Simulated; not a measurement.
**One crystal, many levels of theory: SnC (honeycomb monolayer)**

Aim: the gap of SnC (honeycomb monolayer) at several levels of theory on one structure, with the time that each takes.

Main program and level: unnamed code; density functionals, hybrids and G0W0, plane waves, PAW.

## (1) Set-up

The cell holds 2 atoms: 1 Sn and 1 C. Its edges and angles: a = 3.594 Å, b = 3.594 Å, c = 23.200 Å, α = 90.0°, β = 90.0°, γ = 120.0°. Vacuum lies along c.

The structure was relaxed with PBE. The runs that relaxed it are not among those shown. The Coulomb interaction is cut off across the vacuum.

## (2) PBE on the 6×6×1 mesh

The cheap functional maps the bands first; the places of the edges decide which points the dearer methods must see.

This step: DFT, PBE, plane waves, PAW; PAW set soft_1.

Input file input.yaml:

```yaml
crystal:
  lattice:
    - [3.5943017219, 0.0, 0.0]
    - [-1.7971508609, 3.1127566001, 0.0]
    - [0.0, 0.0, 23.2]
  atoms:
    - { symbol: Sn, position: [0.3333333333, 0.6666666667, 0.4999116501] }
    - { symbol: C, position: [0.6666666667, 0.3333333333, 0.5000883499] }
  periodic: [true, true, false]
kpoints:
  mp_grid: { grid: [6, 6, 1] }
  band_path:
    path:
      - [0, 0, 0]
      - [0.5, 0, 0]
      - [0.3333333333333, 0.3333333333333, 0]
      - [0, 0, 0]
    npoints: 10
hamiltonian:
  xc: pbe
  pseudopotentials: { kind: paw, paw: { folder: soft_1 } }
scf:
  occupations: { method: fermi_dirac, width: 0.02 }
  n_extra_bands: 4
output:
  eigenvalues: true
  write_density: true
  write_potential: true
  elf: true
  volumetric_format: npy
```

Launch:

```
dft run input.yaml --threads 4 --pin off --max-ram 17510MiB --backend cpu --events-out ev --progress --plain --runs-dir out
```

Numbers of over 12 decimals in the logs are rounded to 6 here.

The program printed:

```text
scf.n_extra_bands = 4 over 9 filled bands (N_el = 18.0): the run solves 13 bands
Engine: dft, aarch64-unknown-linux-gnu
Pseudopotentials: kind: paw
Pseudopotential: Sn, paw, valence charge 14, recommended cutoff 420 eV (normal), soft_1/Sn.paw
Pseudopotential: C, paw, valence charge 4, recommended cutoff 420 eV (normal), soft_1/C.paw
Functional definition: PBE
  parameter kappa = 0.804
  parameter beta = 0.066725
  exchange = pbe_x(kappa = kappa, mu = beta*pi^2/3)
  correlation = pbe_c(beta = beta)
Crystal: 2 atoms, lattice volume = 259.566 Å³
Basis set: ecut = 420 eV, 4985 PW (Γ)
Bands: 13, of which v1, the nominal top of the filled ones, is band 9 counted from 1 (8 counted from 0)
Symmetry: 6 space group operations
Space group: P3m1 (ITA 156), of the structure as read, at distance tolerance 6.4e-5 Å
k-points: 7 of 36 (time reversal used)
Non-local potential: Sn, projectors of the file, l = 0: 2, l = 1: 2, l = 2: 2, l = 3: 1
Non-local potential: C, projectors of the file, l = 0: 2, l = 1: 2, l = 2: 1
PAW form: soft (Blöchl's): semilocal exchange-correlation on the pseudo side does not see the compensation charge
PAW one-centre angular grid: Sn, 590 points (default); XC on 64 Gauss nodes
PAW one-centre angular grid: C, 110 points (default); XC on 64 Gauss nodes
Initial density: superposition of atomic densities (neutral atoms: chi_scale 0, normalization atom)
Initial wavefunctions: pseudopotential atomic-orbital guess
Functional: x = pbe(κ = 0.804, μ = 0.219515), c = pbe(β = 0.066725)
SCF iter   1: F=—  HF=-6275.109251 eV  |F-HF|=—  |Δ(HF+E_count)|=         —  Δρ=4.63e-2  dr2=9.90e0  ethr=3.10e-3  ⟨swp⟩=11.4  Hψ=858  notcnv=0
preconditioner: auto → none  [insulator: Δε(μ)=2.093 eV  Ē_g=18.686 eV  σ=0.020 eV  W_gap=1.00  n_scr=12 (ndim 8)  ℏωp=9.8 eV  f_vac=0.771  D(μ)=0.00/eV (n_scr^D=0)  ε∞_Penn≈1.3]
SCF iter   2: F=—  HF=-6273.658456 eV  |F-HF|=—  |Δ(HF+E_count)|=    1.45e0  Δρ=3.57e-2  dr2=4.37e0  ethr=3.10e-3  ⟨swp⟩=5.4  Hψ=351  notcnv=0
SCF iter   3: F=—  HF=-6272.578915 eV  |F-HF|=—  |Δ(HF+E_count)|=    1.08e0  Δρ=6.62e-3  dr2=7.67e-2  ethr=3.10e-3  ⟨swp⟩=4.3  Hψ=261  notcnv=0
SCF iter   4: F=—  HF=-6272.579727 eV  |F-HF|=—  |Δ(HF+E_count)|=   8.12e-4  Δρ=2.77e-3  dr2=3.13e-2  ethr=4.26e-4  ⟨swp⟩=5.6  Hψ=277  notcnv=0
SCF iter   5: F=—  HF=-6272.573127 eV  |F-HF|=—  |Δ(HF+E_count)|=   6.60e-3  Δρ=1.06e-3  dr2=7.00e-3  ethr=1.74e-4  ⟨swp⟩=6.4  Hψ=276  notcnv=0
SCF iter   6: F=—  HF=-6272.571617 eV  |F-HF|=—  |Δ(HF+E_count)|=   1.51e-3  Δρ=5.92e-4  dr2=8.39e-4  ethr=3.89e-5  ⟨swp⟩=6.4  Hψ=289  notcnv=0  defer=1
SCF iter   7: F=—  HF=-6272.571384 eV  |F-HF|=—  |Δ(HF+E_count)|=   2.33e-4  Δρ=1.85e-4  dr2=7.63e-5  ethr=4.66e-6  ⟨swp⟩=3.7  Hψ=188  notcnv=0
SCF iter   8: F=—  HF=-6272.571377 eV  |F-HF|=—  |Δ(HF+E_count)|=   7.21e-6  Δρ=3.55e-5  dr2=3.07e-6  ethr=4.24e-7  ⟨swp⟩=3.1  Hψ=165  notcnv=0
SCF iter   9: F=—  HF=-6272.571377 eV  |F-HF|=—  |Δ(HF+E_count)|=   6.45e-7  Δρ=8.43e-6  dr2=1.69e-7  ethr=1.71e-8  ⟨swp⟩=2.7  Hψ=186  notcnv=0
SCF iter  10: F=-6272.571377 eV  HF=-6272.571377 eV  |F-HF|=2.62e-9  |Δ(HF+E_count)|=   4.10e-8  Δρ=1.22e-6  dr2=4.57e-9  ethr=5.56e-10  ⟨swp⟩=7.9  Hψ=491  notcnv=0
SCF 1 converged in 10 iterations: F = -6272.571377 eV  dr2 = 4.57e-9
[...]
NSCF: frozen V_eff on 31 k-points
WARN: The output density's exchange-correlation potential varies sharply where the density is thin. Do not read a vacuum level from v_tot or v_xc, or from such a field of the output density. On a cell that repeats whose density bears no net charge and no dipole along the vacuum's axis use v_es (v_loc + v_h of the components); under efield.dipole_correction with no amplitude use v_es + v_field, which holds any externa [...]
SCF converged after 10 iterations
Free energy (F): -6272.571377 eV
Harris-Foulkes:  -6272.571377 eV  (|F-HF|=2.62e-9)
Internal energy: -6272.571377 eV  (E = F + TS)
E sigma→0 (E₀):  -6272.571377 eV
Fermi energy:    -4.063572 eV
--- Per-component energies (eV) ---
  E_band       = -332.675721
  E_kinetic    = 251.170003
  E_local      = -14744.260003  (includes V_loc(G=0)·N_el)
  E_nonlocal   = 168.813780
  E_hartree    = 7230.015629
  E_xc         = -170.539359
  E_vxc        = -135.175488  (∫ρ·V_xc dr)
  E_paw        = -4470.767175  (= ΣΔE_a)
  E_vpaw       = -333.255148  (= ΣTr[D̂ρ^β])
  E_aug_tail   = 0.000323  (compensation charges beyond the density's cutoff)
  E_ewald      = 5462.995425
  E_smearing   = -0.000000  (= −TS)
  E_closure    = -0.000000  (closes the sum)
  Σ components = -6272.571377   (vs F -6272.571377, Δ=0.00e0)
--- Band table (eV; the first three rows and the last of 7) ---
  k-point 0: bands = [... 5 lower, -16.8628, -7.4936, -5.2041, -5.2041, -3.6087, -0.6070 (-0.6104°), -0.5626, 0.5953]
  k-point 1: bands = [... 5 lower, -16.5117, -7.3473, -7.0952, -5.7892, -2.3234, -0.4045 (-0.4054°), -0.1115, 0.7749]
  k-point 2: bands = [... 5 lower, -15.5080, -10.1496, -6.7089, -6.0158, -1.7642, -1.1950, 0.6249, 1.5529]
  k-point 6: bands = [... 5 lower, -14.0406, -11.6765, -9.1467, -4.5324, -2.4953, 0.6019, 1.8476, 2.7182]
  ° read free of the cell's end (the report's vacuum.weakly_bound_levels)
```

Run time: 2.3 s. Hardware: 4 threads of Arm Neoverse V1, shared host; peak memory 0.43 GiB; 8.2 s of CPU time.

The column dr2 measures how far the density is from self-consistency, as an energy; F and HF (Harris–Foulkes) agree once it is small.

Numbers from this step:

| Property | Result |
| --- | --- |
| filled bands | 9 |
| gap | 0.9237 eV |
| valence top at | K |
| conduction bottom at | Γ |
| least direct gap | 1.595 eV |
| cell height | 23.2 Å |
| thickness between outer atoms | 0.004099 Å |
| ionisation potential (top face) | 4.539 eV |
| electron affinity (top face) | 3.615 eV |

The gap is indirect, with the least direct gap 0.67 eV higher.

## (3) PBE+SOC on the 9×9×1 mesh

Spin-orbit coupling can split or shift the edges; a non-collinear run measures by how much.

This step: DFT, PBE with spin-orbit coupling, plane waves, PAW; PAW set soft_1.

Edit input.yaml of step 2 so:

```diff
@@ -10,3 +10,3 @@
 kpoints:
-  mp_grid: { grid: [6, 6, 1] }
+  mp_grid: { grid: [9, 9, 1] }
   band_path:
@@ -20,11 +20,10 @@
   xc: pbe
-  pseudopotentials: { kind: paw, paw: { folder: soft_1 } }
+  pseudopotentials: { kind: paw_fr, paw: { folder: soft_1 } }
 scf:
   occupations: { method: fermi_dirac, width: 0.02 }
-  n_extra_bands: 4
+  n_extra_bands: 8
+magnetization:
+  noncollinear: true
+  spin_orbit: true
 output:
   eigenvalues: true
-  write_density: true
-  write_potential: true
-  elf: true
-  volumetric_format: npy
```

The program printed:

```text
[...]
non-collinear run that drives no moment, with spin-orbit: no starting moment large enough to seed its density (crystal.atoms[].spin), no starting occupations that ask for one, no magnetisation constraint and no magnetic field, so the semilocal B_xc is pinned to zero
Crystal: 2 atoms, lattice volume = 259.566 Å³
Basis set: ecut = 420 eV, 4985 PW (Γ)
Bands: 26, of which v1, the nominal top of the filled ones, is band 18 counted from 1 (17 counted from 0)
Symmetry: 6 space group operations + 6 with time reversal
[...]
k-points: 12 of 81 (time reversal used)
Projection manifold: j_resolved (fully-relativistic pseudo-atomic orbitals)
[...]
SCF iter   1: F=—  HF=-6277.240600 eV  |F-HF|=—  |Δ(HF+E_count)|=         —  Δρ=4.61e-2  dr2=9.81e0  dr2_m=0.00e0 (ungated)  ethr=3.10e-3  |M|=0.00e0 ∫|m|=0.00e0 μB  |m|>n=0.0e0 m-floor=0.0e0 τ_xc=0.0e0  β_m=0.30  ⟨swp⟩=19.3  Hψ=3358  notcnv=0
[...]
Magnetization: |M| = 0.0000 μB,  M = (+0.0000, +0.0000, +0.0000) μB
Absolute magnetization: 0.0000 μB (∫|m|)
  site 0: m = (+0.0000, +0.0000, +0.0000) μB, |m| = 0.0000 μB  (R = 0.86 Å)
  site 1: m = (+0.0000, +0.0000, +0.0000) μB, |m| = 0.0000 μB  (R = 0.86 Å)
Free energy (F): -6274.724678 eV
[...]
Internal energy: -6274.724678 eV  (E = F + TS)
E sigma→0 (E₀):  -6274.724678 eV
Fermi energy:    -4.067498 eV
[...]
--- Band table (eV; the first three rows and the last of 12) ---
  k-point 0: bands = [... 14 lower, -5.2772, -5.2772, -5.1590, -5.1590, -3.6102, -3.6102, -0.6059 (-0.6093°), -0.6059 (-0.6093°), ... 4 higher]
  k-point 1: bands = [... 14 lower, -6.4291, -6.4277, -5.5023, -5.5022, -2.7856, -2.7855, -0.4710 (-0.4733°), -0.4699 (-0.4722°), ... 4 higher]
  k-point 2: bands = [... 14 lower, -6.8135, -6.8124, -6.1230, -6.1228, -2.0002, -1.9998, -0.4698 (-0.4699°), -0.4683 (-0.4683°), ... 4 higher]
  k-point 11: bands = [... 14 lower, -9.2773, -9.0465, -4.5457, -4.5334, -2.5136, -2.5017, 0.5956, 0.5996, ... 4 higher]
  ° read free of the cell's end (the report's vacuum.weakly_bound_levels)
[key lines of the parts left out:]
SCF converged after 9 iterations
```

Run time: 15 s. Hardware: 4 threads; peak memory 0.91 GiB.

This step gave:

```
filled bands                    : 18
gap                             : 0.9231 eV
valence top at                  : K
conduction bottom at            : Γ
least direct gap                : 1.549 eV
cell height                     : 23.2 Å
thickness between outer atoms   : 0.004099 Å
ionisation potential (top face) : 4.540 eV
electron affinity (top face)    : 3.617 eV
```

The gap is that of PBE.

## (4) HSE06 on the 6×6×1 mesh

The screened hybrid is the usual rung above semilocal functionals: a quarter of exact exchange, cut off beyond a few ångström.

This step: DFT, HSE06, plane waves, PAW; PAW set soft_1.

input.yaml, the sections that differ from step 3:

```yaml
kpoints:
  mp_grid: { grid: [6, 6, 1] }
  band_path:
    path: [[0.0, 0.0, 0.0], [0.5, 0.0, 0.0], [0.3333333333, 0.3333333333, 0.0]]
    npoints: 1
hamiltonian:
  xc: hse06
  pseudopotentials: { kind: paw, paw: { folder: soft_1 } }
scf:
  occupations: { method: fixed }
  n_extra_bands: 4
  convergence: { dr2_threshold: 1.0e-10 }
# crystal, output: as in step 3
# magnetization: removed
```

The program printed:

```text
[...]
davidson cushion auto → on  (no smearing: the cushion is to keep the highest requested band from converging to the state above it; pin scf.eigensolver.cushion to override)
Crystal: 2 atoms, lattice volume = 259.566 Å³
Basis set: ecut = 420 eV, 4985 PW (Γ)
Bands: 13, of which v1, the nominal top of the filled ones, is band 9 counted from 1 (8 counted from 0)
Symmetry: 6 space group operations
[...]
k-points: 7 of 36 (time reversal used)
[...]
--- Band table (eV; the first three rows and the last of 7) ---
  k-point 0: bands = [... 5 lower, -18.6013, -8.2354, -5.6688, -5.6688, -3.1716, -0.4339, -0.3722, 0.7308]
  k-point 1: bands = [... 5 lower, -18.2177, -7.9322, -7.7832, -6.3046, -1.9014, -0.1057, 0.1091, 0.9784]
  k-point 2: bands = [... 5 lower, -17.1299, -11.0385, -7.3123, -6.5606, -1.2766, -0.7705, 0.8737, 1.6553]
  k-point 6: bands = [... 5 lower, -15.5965, -12.6441, -9.9698, -4.9278, -2.1809, 1.3870, 2.1402, 3.2401]
  the weakly bound empty levels are not read free of the cell's end (exact_exchange)
[key lines of the parts left out:]
Free energy (F): -6276.621936 eV
Fermi energy:    -4.927789 eV
```

Run time: 41 s. Hardware: 4 threads; peak memory 1.4 GiB; 2.6 min of CPU time.

Numbers from this step:

| Property | Result |
| --- | --- |
| gap | 1.756 eV |
| valence top at | K |
| conduction bottom at | Γ |
| least direct gap | 2.497 eV |
| ionisation potential (top face) | 4.935 eV |
| electron affinity (top face) | 3.179 eV |

The gap stands +0.83 eV against PBE.

## (5) PBE0 on the 6×6×1 mesh

PBE0 keeps its quarter of exact exchange at all distances, which suits crystals with ε∞ near 4 best.

This step: DFT, PBE0, plane waves, PAW; PAW set soft_1.

Edit input.yaml of step 4 so:

```diff
@@ -15,3 +15,3 @@
 hamiltonian:
-  xc: hse06
+  xc: pbe0
   pseudopotentials: { kind: paw, paw: { folder: soft_1 } }
@@ -20,3 +20,2 @@
   n_extra_bands: 4
-  convergence: { dr2_threshold: 1.0e-10 }
 output:
```

The program printed:

```text
[...]
Crystal: 2 atoms, lattice volume = 259.566 Å³
Basis set: ecut = 420 eV, 4985 PW (Γ)
Bands: 13, of which v1, the nominal top of the filled ones, is band 9 counted from 1 (8 counted from 0)
Symmetry: 6 space group operations
[...]
k-points: 7 of 36 (time reversal used)
[...]
--- Band table (eV; the first three rows and the last of 7) ---
  k-point 0: bands = [... 5 lower, -19.0246, -8.6562, -6.0149, -6.0149, -2.8390, -0.1995, -0.1466, 0.8278]
  k-point 1: bands = [... 5 lower, -18.6403, -8.3084, -8.1994, -6.6598, -1.5537, 0.1622, 0.3404, 1.1129]
  k-point 2: bands = [... 5 lower, -17.5500, -11.4484, -7.6814, -6.9573, -0.9178, -0.4044, 1.1683, 1.8127]
  k-point 6: bands = [... 5 lower, -16.0094, -13.0610, -10.3790, -5.2700, -1.8573, 1.7827, 2.4898, 3.6011]
  the weakly bound empty levels are not read free of the cell's end (exact_exchange)
[key lines of the parts left out:]
Free energy (F): -6275.920295 eV
Fermi energy:    -5.270018 eV
```

It took 38 s on 4 threads; peak memory 1.4 GiB.

Numbers from this step:

```yaml
gap: 2.431 eV
valence_top_at: K
conduction_bottom_at: Γ
least_direct_gap: 3.176 eV
ionisation_potential_top_face: 5.278 eV
electron_affinity_top_face: 2.847 eV
```

The gap stands +1.51 eV against PBE.

(Part 1 of 2 ends here.)

[Paths, hosts, dates, memory and timing lines, banners, echoed tables and standing remarks are left out of the program output.]

[Logs are printed without paths, hosts, clocks, repeated set-up lines and the standing remarks that a program may print on its own settings, such as how far it seeks lower states.]

[Runs of the session that timed out or met a known fault of the program may be left out.]

[Cells called generated may have been cut or substituted from an entry of the Crystallography Open Database or the Materials Project.]

[Hosts, paths, dates, database ids (printed as entryN), source tags and the programs' standing remarks are cut or masked in the printed files.]
